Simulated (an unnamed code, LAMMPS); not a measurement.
# Which site? a vacancy of Ga in amorphous 41Ga2O3-59SiO2 (mol %) (111 atoms), part 2 of 4

At which site of amorphous 41Ga2O3-59SiO2 (mol %) (111 atoms) does a vacancy of Ga cost least, and what about the site decides it?

unnamed code; Kohn-Sham DFT, PBE, PAW (set soft_2), plane waves.

The cell: 24 Ga, 17 Si and 70 O. The quench rate of 50 K/ps is many orders above laboratory rates. The network of bonds at the start is that of the classical potential that made the cell. Sampling is at Γ alone, for a cell whose shortest periodic width is 11 Å.

So far. Step 2 (Single point at the start): The r.m.s. force at the start is 0.97 eV/Å. Step 3 (Relaxation): The relaxation converged after 37 steps, 7.57 eV below its start, with a largest force component of 0.031 eV/Å.

### 4. Single point at the relaxed geometry

One more single point at the end of the walk gives the fuller output and checks the residual forces.

input.yaml

```yaml
crystal:
  lattice:
    - [10.8696, 0.0, 0.0]
    - [0.0, 10.8696, 0.0]
    - [0.0, 0.0, 10.8696]
  atoms:
    - { symbol: Ga, position: [0.74129, 0.77337, 0.08645] }
    - { symbol: Ga, position: [0.67239, 0.53915, 0.97249] }
    - { symbol: Ga, position: [0.39901, 0.85418, 0.68036] }
    - { symbol: Ga, position: [0.97944, 0.87167, 0.36552] }
    - { symbol: Ga, position: [0.50849, 0.74732, 0.28838] }
    - { symbol: Ga, position: [0.01776, 0.45496, 0.99692] }
    [... 99 atom lines left out ...]
    - { symbol: O, position: [0.56816, 0.16784, 0.85587] }
    - { symbol: O, position: [0.44003, 0.78529, 0.14402] }
    - { symbol: O, position: [0.46195, 0.36674, 0.41883] }
    - { symbol: O, position: [0.34955, 0.25879, 0.82673] }
    - { symbol: O, position: [0.68148, 0.76004, 0.26218] }
    - { symbol: O, position: [0.74967, 0.30866, 0.71699] }
kpoints:
  mp_grid: { grid: [1, 1, 1] }
hamiltonian:
  xc: pbe
scf:
  occupations: { method: fixed }
output:
  forces: true
  stress: true
  populations: intrinsic
  dos:
    method: { smearing: { sigma: 0.15 } }
    de: 0.1
    projected: { site_lists: { Ga: [Ga], O: [O], Si: [Si] } }
  eigenvalues: true
  write_density: true
  write_potential: true
  volumetric_format: npy
```

Started as:

```sh
dft run input.yaml --threads 4 --pin off --max-ram 8192MiB --backend cpu --events-out ev --progress --plain --runs-dir out
```

Numbers of over 12 decimals in the logs are rounded to 6 here.

What it wrote:

```text
[...]
Crystal: 111 atoms, lattice volume = 1284.224 Å³
Basis set: ecut = 420 eV, 25173 PW (Γ), exchange–correlation on 150×150×150 points (8 copies of the dense FFT grid, shifted against one another)
Bands: 511, of which v1, the nominal top of the filled ones, is band 400 counted from 1 (399 counted from 0)
Symmetry: 1 space group operations
[...]
k-points: 1
[...]
SCF iter   1: F=—  HF=-141380.574184 eV  |F-HF|=—  |Δ(HF+E_count)|=         —  Δρ=2.55e-3  dr2=1.20e-1  ethr=1.77e-3  ⟨swp⟩=5.0  Hψ=1839  notcnv=0  defer=109
[...]
SCF iter  10: F=-141380.554279 eV  HF=-141380.554279 eV  |F-HF|=3.91e-8  |Δ(HF+E_count)|=   5.49e-8  Δρ=1.77e-6  dr2=3.99e-8  ethr=1.25e-11  ⟨swp⟩=19.0  Hψ=4341  notcnv=0
SCF 1 converged in 10 iterations: F = -141380.554279 eV  dr2 = 3.99e-8
[...]
WARN: The input density's exchange-correlation potential varies sharply where the density is thin. Do not read a vacuum level from v_tot or v_xc, or from such a field of the output density. On a cell that repeats whose density bears no net charge and no dipole along the vacuum's axis use v_es (v_loc + v_h of the components); [...]
SCF converged after 10 iterations
Free energy (F): -141380.554279 eV
[...]
Internal energy: -141380.554279 eV  (E = F + TS)
E sigma→0 (E₀):  -141380.554279 eV
Fermi energy:    5.944011 eV
[...]
--- Forces (eV/Å), atoms counted from 1 ---
  atom   1  Ga     0.01491255    -0.00656375     0.01564437
  atom   2  Ga     0.00658300     0.01463325    -0.00421951
  atom   3  Ga     0.00738385     0.00128563    -0.01728940
  atom   4  Ga     0.01756308     0.01106384    -0.01365510
  atom   5  Ga    -0.00952132     0.00692161     0.00274383
  atom   6  Ga    -0.02371354    -0.00187733     0.00522633
  atom   7  Ga    -0.00734115    -0.00589208    -0.01019623
  atom   8  Ga    -0.00375830    -0.00355876    -0.03083761
  atom   9  Ga     0.01757160    -0.00243879    -0.00045970
  atom  10  Ga     0.01799348    -0.00143200    -0.00982315
  atom  11  Ga     0.00475832     0.01630039     0.01146848
  atom  12  Ga     0.00142795    -0.00303547     0.01287615
  atom  13  Ga    -0.00340056    -0.00451023    -0.00197064
  atom  14  Ga    -0.00174262     0.00038493     0.00393948
[...]
atom 110  O     -0.00406950    -0.00094557     0.00279986
  atom 111  O     -0.00733648    -0.00389574     0.01411035
  max |Σ_I F_I| component: 5.22e-5 eV/Å
--- Stress (GPa, compression-positive) ---
        6.077929       1.151411      -0.769717
        1.151411       6.974742      -1.192699
       -0.769717      -1.192700       6.577379
  P = ⅓ Tr σ = 6.5434 GPa (65.434 kbar)
--- Band table (eV) ---
[...]
--- intrinsic populations: 111 sites ---
  site symbol       q [e]
     0     Ga     11.9734
     1     Ga     11.9643
     2     Ga     11.9148
[...]
110      O      6.7512
  spilling = 0.000000 (of n_electrons = 800.000000)
```

The job ended after 28 s (4 threads of Arm Neoverse V2, shared host; peak memory 2.1 GiB).

The program notes that the exchange-correlation potential is rough where the density is thin.

Read from the output:

```yaml
free_energy: -141380.5543 eV
free_energy_per_atom: -1273.6987 eV/atom
scf_cycles: 10
pressure: 6.543 GPa
r_m_s_force_component: 0.00893 eV/Å
longest_force: 0.03549 eV/Å
fermi_energy: 5.944 eV
spacing_of_highest_filled_and_lowest_empty_level: 2.527 eV
```

Intrinsic-atomic-orbital charges by element and coordination:

| element | coordination | atoms | mean charge (e) | spread | least | most |
| --- | --- | --- | --- | --- | --- | --- |
| Ga | all | 24 | 1.06 | 0.0211 | 1.03 | 1.09 |
| Ga | 4 | 9 | 1.07 | 0.0194 | 1.04 | 1.09 |
| Ga | 5 | 13 | 1.05 | 0.0198 | 1.03 | 1.09 |
| Ga | 6 | 2 | 1.04 | 0.0117 | 1.03 | 1.06 |
| O | all | 70 | -0.779 | 0.0544 | -0.871 | -0.675 |
| O | 2 | 29 | -0.830 | 0.0281 | -0.871 | -0.785 |
| O | 3 | 39 | -0.745 | 0.0357 | -0.804 | -0.675 |
| O | 4 | 2 | -0.697 | 0.0055 | -0.702 | -0.691 |
| Si | all | 17 | 1.72 | 0.0276 | 1.66 | 1.76 |
| Si | 4 | 15 | 1.72 | 0.0222 | 1.68 | 1.76 |
| Si | 5 | 2 | 1.67 | 0.0011 | 1.66 | 1.67 |

States in the cell by windows of 1 eV, zero at the Fermi level; the larger projections on atomic orbitals stand beside the total:

| from (eV) | to (eV) | total | O p | O s | Ga d |
| --- | --- | --- | --- | --- | --- |
| -18 | -17 | 57.7 | 0.5 | 43.4 | 3.8 |
| -17 | -16 | 1.1 | 0.0 | 0.8 | 0.1 |
| -16 | -15 | 0.0 | 0.0 | 0.0 | 0.0 |
| -15 | -14 | 0.3 | 0.0 | 0.0 | 0.3 |
| -14 | -13 | 185.5 | 3.8 | 1.8 | 178.7 |
| -13 | -12 | 54.0 | 1.1 | 2.4 | 49.6 |
| -12 | -11 | 0.2 | 0.0 | 0.0 | 0.1 |
| -11 | -10 | 0.0 | 0.0 | 0.0 | 0.0 |
| -10 | -9 | 0.2 | 0.1 | 0.0 | 0.0 |
| -9 | -8 | 13.4 | 8.6 | 0.6 | 0.2 |
| -8 | -7 | 23.8 | 15.2 | 0.9 | 0.4 |
| -7 | -6 | 31.0 | 20.9 | 1.1 | 0.4 |
| -6 | -5 | 40.2 | 29.1 | 1.2 | 0.5 |
| -5 | -4 | 50.5 | 38.5 | 1.7 | 0.7 |
| -4 | -3 | 59.0 | 48.7 | 1.7 | 0.7 |
| -3 | -2 | 68.8 | 61.5 | 1.2 | 0.7 |
| -2 | -1 | 87.9 | 82.5 | 0.9 | 0.8 |
| -1 | 0 | 43.8 | 42.0 | 0.3 | 0.3 |
| 0 | 1 | 1.5 | 1.4 | 0.0 | 0.0 |
| 1 | 2 | 0.0 | 0.0 | 0.0 | 0.0 |
| 2 | 3 | 2.0 | 0.2 | 0.5 | 0.0 |
| 3 | 4 | 0.7 | 0.2 | 0.1 | 0.0 |
| 4 | 5 | 13.1 | 3.0 | 2.0 | 0.0 |

With fixed occupations the program's Fermi level is the highest filled level; weight inside the gap is the broadening of levels at its edges.

Between -21 and -18 eV lie 81 more states.

The levels nearest the highest filled one (over half full), pooled over k-points and spins:

| level less the highest filled one (eV) | occupation |
| --- | --- |
| -0.564 | 2 |
| -0.541 | 2 |
| -0.468 | 2 |
| -0.358 | 2 |
| -0.187 | 2 |
| 0 | 2 |
| 2.53 | 0 |
| 4.00 | 0 |
| 4.27 | 0 |
| 4.44 | 0 |
| 4.55 | 0 |
| 4.66 | 0 |

Electrostatic potential energy in the ac plane at fractional y = 0.539, with atoms of Ga and Si and O within 0.2 Å of it. With pseudopotentials it is smooth inside the atoms' cores, unlike the true potential.

Ten even steps from '0' (-34 eV) to '9' (12 eV), each cell a mean:
```
6788998888999985576444358999987
8864478888999999987444468999998
9830048886459999998766789999999
8841158971005999999988789999999
5567799983126888999987789999987
4446899999775445799986678999874
4445899999864444689865457899864
4457899999864444688875457877775
6778999986566446742377778720377
8634788850038888710058899720377
6200375541159999841379999975323
4311564247899999987789999973000
4788876568999999987788999973000
7899998889999999988741389986434
9999998789999999988710069987547
9999998889999999888853478887558
9998877899999999888888887778889
9987544589999996578999987778999
9986444478999951038999998889999
8787444578998851039999999999999
3248766764677666689999967999998
3148998710165457899998866999998
7689999831376667888766788999998
6688999987888864477444468999987
```
Columns run along a (10.9 Å; values clipped at the 3rd and 97th percentile), rows up along c (10.9 Å). Atoms in or near the plane, at fractional coordinates: Ga at (0.67, 0.97), Ga at (0.44, 0.70), Si at (0.94, 0.49), O at (0.69, 0.39), O at (0.12, 0.88), O at (0.59, 0.59), O at (0.08, 0.55), O at (0.51, 0.20), O at (0.34, 0.84).

Valence density in the ac plane at fractional y = 0.539, with atoms of Ga and Si and O within 0.2 Å of it. It is the smooth field of the valence electrons, not physical close to the nuclei.

Values in e/Å³, 13 rows by 16 columns, each cell a mean:
```
 0  1  1  0  0  0  0  1  1  1 13  8  0  0  0  0
 0  4  4  0  1  3  1  0  0  0  0  1  0  0  0  0
 1  1  1  0  1  4  1  0  0  0  0  1  0  0  0  0
13  2  0  0  0  0  5 15  1  0  0  1  0  0  0  1
 1  1  0  0  1  2  2  4  1  3  1  0  0  2  3  1
 1  5  1  0  2  4  1  0  1  4  2  0  0  1  2  0
 1  2  1  0  0  0  0  0  0  0  0  0  0  0  0  0
 0  0  0  1  0  0  0  0  0  0  2  4  1  0  1  1
 0  0  0  1  0  0  0  0  0  0  1  2  0  0  1  1
 0  0  2  2  0  0  0  1  2  0  0  0  0  0  0  0
 1  1  2  2  0  0  0  2  4  1  0  0  0  0  0  0
 3  1  0  0  3  2  0  0  1  0  0  1  1  0  0  1
 1  0  0  0  2  1  0  1  1  0  3  2  0  0  0  0
```
Columns run along a (10.9 Å), rows up along c (10.9 Å). Atoms in or near the plane, at fractional coordinates: Ga at (0.67, 0.97), Ga at (0.44, 0.70), Si at (0.94, 0.49), O at (0.69, 0.39), O at (0.12, 0.88), O at (0.59, 0.59), O at (0.08, 0.55), O at (0.51, 0.20), O at (0.34, 0.84).

Filled and empty levels are parted by 2.53 eV (at Γ alone); a semilocal functional tends to put such gaps too low. In a disordered cell it changes from sample to sample, and tail or defect levels can set it. Mean intrinsic-atomic-orbital charges: Ga +1.06, O -0.78, Si +1.72 e.

### 5. Vacancy of Ga, site Ga13

The site has 4 bonded neighbours (O4) at 1.86 Å on average, by cutoffs that count no bonds between two metal atoms or like ions. The change is made in the relaxed cell and the atoms are relaxed again, with spin allowed.

input.yaml

```yaml
crystal:
  lattice:
    - [10.8696, 0.0, 0.0]
    - [0.0, 10.8696, 0.0]
    - [0.0, 0.0, 10.8696]
  atoms:
    [... atom lines 1 to 9 left out ...]
    - { symbol: Ga, position: [0.71427, 0.47632, 0.70562] }
    - { symbol: Ga, position: [0.69718, 0.94294, 0.30825] }
    - { symbol: Ga, position: [0.22737, 0.90963, 0.92227] }
    - { symbol: Ga, position: [0.81069, 0.63062, 0.28383] }
    - { symbol: Ga, position: [0.57544, 0.43556, 0.3266] }
    - { symbol: Ga, position: [0.63788, 0.76633, 0.77073] }
    - { symbol: Ga, position: [0.4417, 0.53542, 0.70101] }
    [... atom lines 17 to 110 left out ...]
magnetization:
  spin_polarized: true
kpoints:
  mp_grid: { grid: [1, 1, 1] }
hamiltonian:
  xc: pbe
scf:
  occupations: { method: fermi_dirac, width: 0.025 }
  lower_state_search: "off"
output:
  forces: true
  eigenvalues: true
relax:
  f_tol: 0.05
  max_steps: 90
```

What it wrote:

```text
[...]
Crystal: 110 atoms, lattice volume = 1284.224 Å³
Basis set: ecut = 420 eV, 25173 PW (Γ), exchange–correlation on 150×150×150 points (8 copies of the dense FFT grid, shifted against one another)
Bands: 505, of which v1, the nominal top of the filled ones, is band 394 counted from 1 (393 counted from 0)
Symmetry: 1 space group operations
[...]
k-points: 1
[...]
Starting moments: Σ|m| = 2.4 μB on 4 of 110 sites
[...]
SCF iter   1: F=—  HF=-137633.991118 eV  |F-HF|=—  |Δ(HF+E_count)|=         —  Δρ=6.20e-2 (↑5.90e-2 ↓6.20e-2)  dr2=1.51e2  dr2_m=1.40e0  M=2.994 μB ∫|m|=3.226 μB  β_m=0.30  ethr=3.10e-3  ⟨swp⟩=6.0  Hψ=4237  notcnv=0  defer=3
[...]
spin=Collinear: Resta preconditioning applied to the charge; magnetization (m = ρ↑ − ρ↓) channel mixes plain (no charge-response kernel on spin).
SCF iter   2: F=—  HF=-137603.681429 eV  |F-HF|=—  |Δ(HF+E_count)|=    3.03e1  Δρ=4.18e-2 (↑3.46e-2 ↓4.18e-2)  dr2=5.65e1  dr2_m=1.28e0  M=2.115 μB ∫|m|=2.413 μB  β_m=0.30  ethr=3.10e-3  ⟨swp⟩=2.0  Hψ=1936  notcnv=0  defer=206
[...]
SCF iter   8: F=—  HF=-137588.206939 eV  |F-HF|=—  |Δ(HF+E_count)|=   6.48e-2  Δρ=6.50e-3 (↑3.24e-3 ↓6.50e-3)  dr2=1.11e0  dr2_m=1.05e-1  M=3.000 μB ∫|m|=3.192 μB  β_m=0.30  ethr=2.75e-4  ⟨swp⟩=2.0  Hψ=1160  notcnv=0  defer=206
[...]
spin-set hold released at iteration 8 (site moments contracting): the magnetisation degrees of freedom join the quasi-Newton model from the next iteration; the mixer history was flushed
SCF iter   9: F=—  HF=-137588.302490 eV  |F-HF|=—  |Δ(HF+E_count)|=   9.56e-2  Δρ=1.22e-2 (↑2.15e-3 ↓1.22e-2)  dr2=2.73e0  dr2_m=4.56e-1  M=2.878 μB ∫|m|=3.137 μB  β_m=0.16  ethr=1.41e-4  ⟨swp⟩=3.0  Hψ=1506  notcnv=0  defer=206  recentre
[...]
SCF iter  25: F=-137588.299415 eV  HF=-137588.299430 eV  |F-HF|=1.46e-5  |Δ(HF+E_count)|=   1.86e-6  Δρ=2.75e-5 (↑6.36e-6 ↓2.75e-5)  dr2=1.87e-5  dr2_m=2.47e-6  M=2.959 μB ∫|m|=3.222 μB  ethr=7.94e-9  ⟨swp⟩=2.5  Hψ=2744  notcnv=0
SCF 1 converged in 25 iterations: F = -137588.299415 eV  dr2 = 1.87e-5
[...]
relax step   1: F+E_penalty+E_count = -137588.29941549 eV  Δ(F+E_penalty+E_count) = +0.000e0 eV  max|allowed force component| = 1.835e0 eV/Å  Δτ_max = 0.0000 Å  (25 SCF iters, dr2 threshold 6.25e-5 eV, accepted)
[... from here on, the SCF cycles and remarks between the steps are left out ...]
relax step   2: F+E_penalty+E_count = -137588.64519468 eV  Δ(F+E_penalty+E_count) = -3.458e-1 eV  max|allowed force component| = 1.495e0 eV/Å  Δτ_max = 0.0769 Å  (15 SCF iters, dr2 threshold 1.00e-4 eV, accepted)
relax step   3: F+E_penalty+E_count = -137588.97761068 eV  Δ(F+E_penalty+E_count) = -3.324e-1 eV  max|allowed force component| = 4.697e-1 eV/Å  Δτ_max = 0.1463 Å  (16 SCF iters, dr2 threshold 1.00e-4 eV, accepted)
relax step   4: F+E_penalty+E_count = -137589.05662856 eV  Δ(F+E_penalty+E_count) = -7.902e-2 eV  max|allowed force component| = 6.111e-1 eV/Å  Δτ_max = 0.2000 Å  (16 SCF iters, dr2 threshold 2.18e-5 eV, accepted)
relax step   5: F+E_penalty+E_count = -137589.14943023 eV  Δ(F+E_penalty+E_count) = -9.280e-2 eV  max|allowed force component| = 3.116e-1 eV/Å  Δτ_max = 0.0567 Å  (15 SCF iters, dr2 threshold 3.69e-5 eV, accepted)
relax step   6: F+E_penalty+E_count = -137589.16609613 eV  Δ(F+E_penalty+E_count) = -1.667e-2 eV  max|allowed force component| = 4.054e-1 eV/Å  Δτ_max = 0.2000 Å  (20 SCF iters, dr2 threshold 2.53e-5 eV, accepted)
relax step   7: F+E_penalty+E_count = -137589.23559046 eV  Δ(F+E_penalty+E_count) = -6.949e-2 eV  max|allowed force component| = 1.713e-1 eV/Å  Δτ_max = 0.0561 Å  (10 SCF iters, dr2 threshold 4.27e-5 eV, accepted)
relax step   8: F+E_penalty+E_count = -137589.23931021 eV  Δ(F+E_penalty+E_count) = -3.720e-3 eV  max|allowed force component| = 4.538e-1 eV/Å  Δτ_max = 0.2000 Å  (13 SCF iters, dr2 threshold 5.24e-6 eV, accepted)
relax step   9: F+E_penalty+E_count = -137589.31263042 eV  Δ(F+E_penalty+E_count) = -7.332e-2 eV  max|allowed force component| = 2.270e-1 eV/Å  Δτ_max = 0.0389 Å  (8 SCF iters, dr2 threshold 3.68e-5 eV, accepted)
relax step  10: F+E_penalty+E_count = -137589.36854209 eV  Δ(F+E_penalty+E_count) = -5.591e-2 eV  max|allowed force component| = 2.511e-1 eV/Å  Δτ_max = 0.2000 Å  (11 SCF iters, dr2 threshold 1.29e-5 eV, accepted)
relax step  11: F+E_penalty+E_count = -137589.39562929 eV  Δ(F+E_penalty+E_count) = -2.709e-2 eV  max|allowed force component| = 1.603e-1 eV/Å  Δτ_max = 0.0369 Å  (7 SCF iters, dr2 threshold 1.58e-5 eV, accepted)
relax step  12: F+E_penalty+E_count = -137589.38570810 eV  Δ(F+E_penalty+E_count) = +9.921e-3 eV  max|allowed force component| = 3.118e-1 eV/Å  Δτ_max = 0.2000 Å  (10 SCF iters, dr2 threshold 1.05e-5 eV, rejected (line search))
relax step  13: F+E_penalty+E_count = -137589.43883021 eV  Δ(F+E_penalty+E_count) = -4.320e-2 eV  max|allowed force component| = 9.772e-2 eV/Å  Δτ_max = 0.0963 Å  (13 SCF iters, accepted)
relax step  14: F+E_penalty+E_count = -137589.44195346 eV  Δ(F+E_penalty+E_count) = -3.123e-3 eV  max|allowed force component| = 1.365e-1 eV/Å  Δτ_max = 0.1000 Å  (9 SCF iters, dr2 threshold 3.55e-6 eV, accepted)
relax step  15: F+E_penalty+E_count = -137589.45344326 eV  Δ(F+E_penalty+E_count) = -1.149e-2 eV  max|allowed force component| = 7.232e-2 eV/Å  Δτ_max = 0.0241 Å  (7 SCF iters, dr2 threshold 6.93e-6 eV, accepted)
relax step  16: F+E_penalty+E_count = -137589.28800555 eV  Δ(F+E_penalty+E_count) = +1.654e-1 eV  max|allowed force component| = 3.799e-1 eV/Å  Δτ_max = 0.1320 Å  (14 SCF iters, rejected (line search))
relax step  17: F+E_penalty+E_count = -137589.45654314 eV  Δ(F+E_penalty+E_count) = -3.100e-3 eV  max|allowed force component| = 1.365e-1 eV/Å  Δτ_max = 0.0212 Å  (14 SCF iters, accepted)
relax step  18: F+E_penalty+E_count = -137589.41494863 eV  Δ(F+E_penalty+E_count) = +4.159e-2 eV  max|allowed force component| = 3.107e-1 eV/Å  Δτ_max = 0.1000 Å  (11 SCF iters, dr2 threshold 5.23e-6 eV, rejected (line search))
relax step  19: F+E_penalty+E_count = -137589.46011575 eV  Δ(F+E_penalty+E_count) = -3.573e-3 eV  max|allowed force component| = 6.075e-2 eV/Å  Δτ_max = 0.0228 Å  (13 SCF iters, accepted)
relax step  20: F+E_penalty+E_count = -137589.46162175 eV  Δ(F+E_penalty+E_count) = -1.506e-3 eV  max|allowed force component| = 3.618e-2 eV/Å  Δτ_max = 0.0137 Å  (11 SCF iters, accepted)
SCF converged after 11 iterations
Magnetization: 2.9975 μB (394.9987 up, 392.0013 down)
Absolute magnetization: 3.3194 μB (∫|ρ↑−ρ↓|, with the PAW one-centre terms)
[...]
Per-site moments (μB) at R_I (Å): [(-0.00170481, 0.776665), (7.625831023417494e-5, 0.760382), (0.000289468, 0.740925), (-0.000229045, 0.745873), (3.296562325680305e-5, 0.737137), [...]
Free energy (F): -137589.461622 eV
[...]
Internal energy: -137589.460238 eV  (E = F + TS)
E sigma→0 (E₀):  -137589.460930 eV
Entropy (-TS):   -0.001384 eV (-0.013 meV/atom)
Fermi energy:    5.755530 eV
[...]
--- Forces (eV/Å), atoms counted from 1 ---
  atom   1  Ga     0.00244721    -0.01487009    -0.02059525
  atom   2  Ga    -0.01254952     0.00747144    -0.00309529
  atom   3  Ga     0.00346182     0.00112911     0.00015656
  atom   4  Ga     0.01257300     0.00231143     0.00446590
  atom   5  Ga    -0.00328039     0.00271756    -0.02057714
  atom   6  Ga     0.01863046    -0.00243967     0.00673599
  atom   7  Ga    -0.00615019    -0.00691919     0.00538458
  atom   8  Ga     0.00139316     0.01053913    -0.01280481
  atom   9  Ga     0.01132859    -0.00837702    -0.01225071
  atom  10  Ga    -0.01902355    -0.00535900     0.00119103
  atom  11  Ga    -0.00783754    -0.00076793     0.00275250
  atom  12  Ga     0.00434876    -0.00198646     0.00111714
  atom  13  Ga     0.00569453    -0.00251662     0.00777056
  atom  14  Ga    -0.01224150     0.00528964    -0.00360470
[...]
atom 109  O      0.00164652     0.00334534     0.00351077
  atom 110  O      0.00877726     0.00576875     0.00282022
  max |Σ_I F_I| component: 4.81e-5 eV/Å
--- Band table (eV) ---
[...]
--- Relaxed structure (20 steps of the walk, 17 accepted, 0 SCFs on fresh bases) ---
  F+E_penalty+E_count = -137589.46162175 eV   max|allowed force component| = 3.618e-2 eV/Å
  atoms:
    - { symbol: Ga, position: [0.740723, 0.795173, 0.095347] }
    - { symbol: Ga, position: [0.676908, 0.568373, 0.971157] }
    - { symbol: Ga, position: [0.368649, 0.819188, 0.649604] }
    - { symbol: Ga, position: [0.979820, 0.882966, 0.360486] }
[...]
- { symbol: O, position: [0.744780, 0.308527, 0.726985] }
```

Wall time 16 min (4 threads); peak memory 3.6 GiB; 64 min of CPU time.

The relaxation converged after 20 steps, 1.16 eV below its start, with a largest force component of 0.036 eV/Å.

The surroundings of the place of the removed atom, after relaxation: 10 atoms, nearest first, with positions taken from that point. Atoms keep their numbers of the cell before the removal, where the removed atom was number 13.

| atom | x | y | z | distance (Å) | bonds | moment (μB) |
| --- | --- | --- | --- | --- | --- | --- |
| O69 | -1.35 | 0.19 | -1.09 | 1.75 | 2 | 0.56 |
| O58 | 0.88 | 1.34 | -0.90 | 1.84 | 2 | 0.09 |
| O85 | -0.71 | -0.63 | 1.73 | 1.97 | 2 | 0.56 |
| O64 | 1.07 | -1.23 | -1.36 | 2.13 | 2 | 0.02 |
| O45 | 2.09 | -0.40 | 1.38 | 2.53 | 3 | 0.01 |
| Si27 | 1.80 | 0.15 | -1.81 | 2.55 | 5 | 0.00 |
| O98 | -2.05 | 2.00 | 0.74 | 2.96 | 2 | 0.02 |
| Ga22 | 0.88 | -0.64 | 2.79 | 3.00 | 5 | 0.00 |
| Ga7 | -0.95 | 0.25 | -2.89 | 3.06 | 5 | 0.00 |
| Si39 | 1.26 | 2.89 | -0.51 | 3.19 | 4 | 0.00 |

The column of bonds counts only the pairs O-Ga within 2.33 Å, O-Si within 2.16 Å; other neighbours, such as metal atoms beside each other in a compound, aren't counted, and periodic images can show an atom twice.

The largest move is 0.66 Å, by O86.

[end of part 2 of 4]

[Logs are printed without paths, hosts, clocks, repeated set-up lines and the standing remarks that a program may print on its own settings, such as how far it seeks lower states.]

[Hosts, paths, dates, database ids (printed as entryN), source tags and the programs' standing remarks are cut or masked in the printed files.]
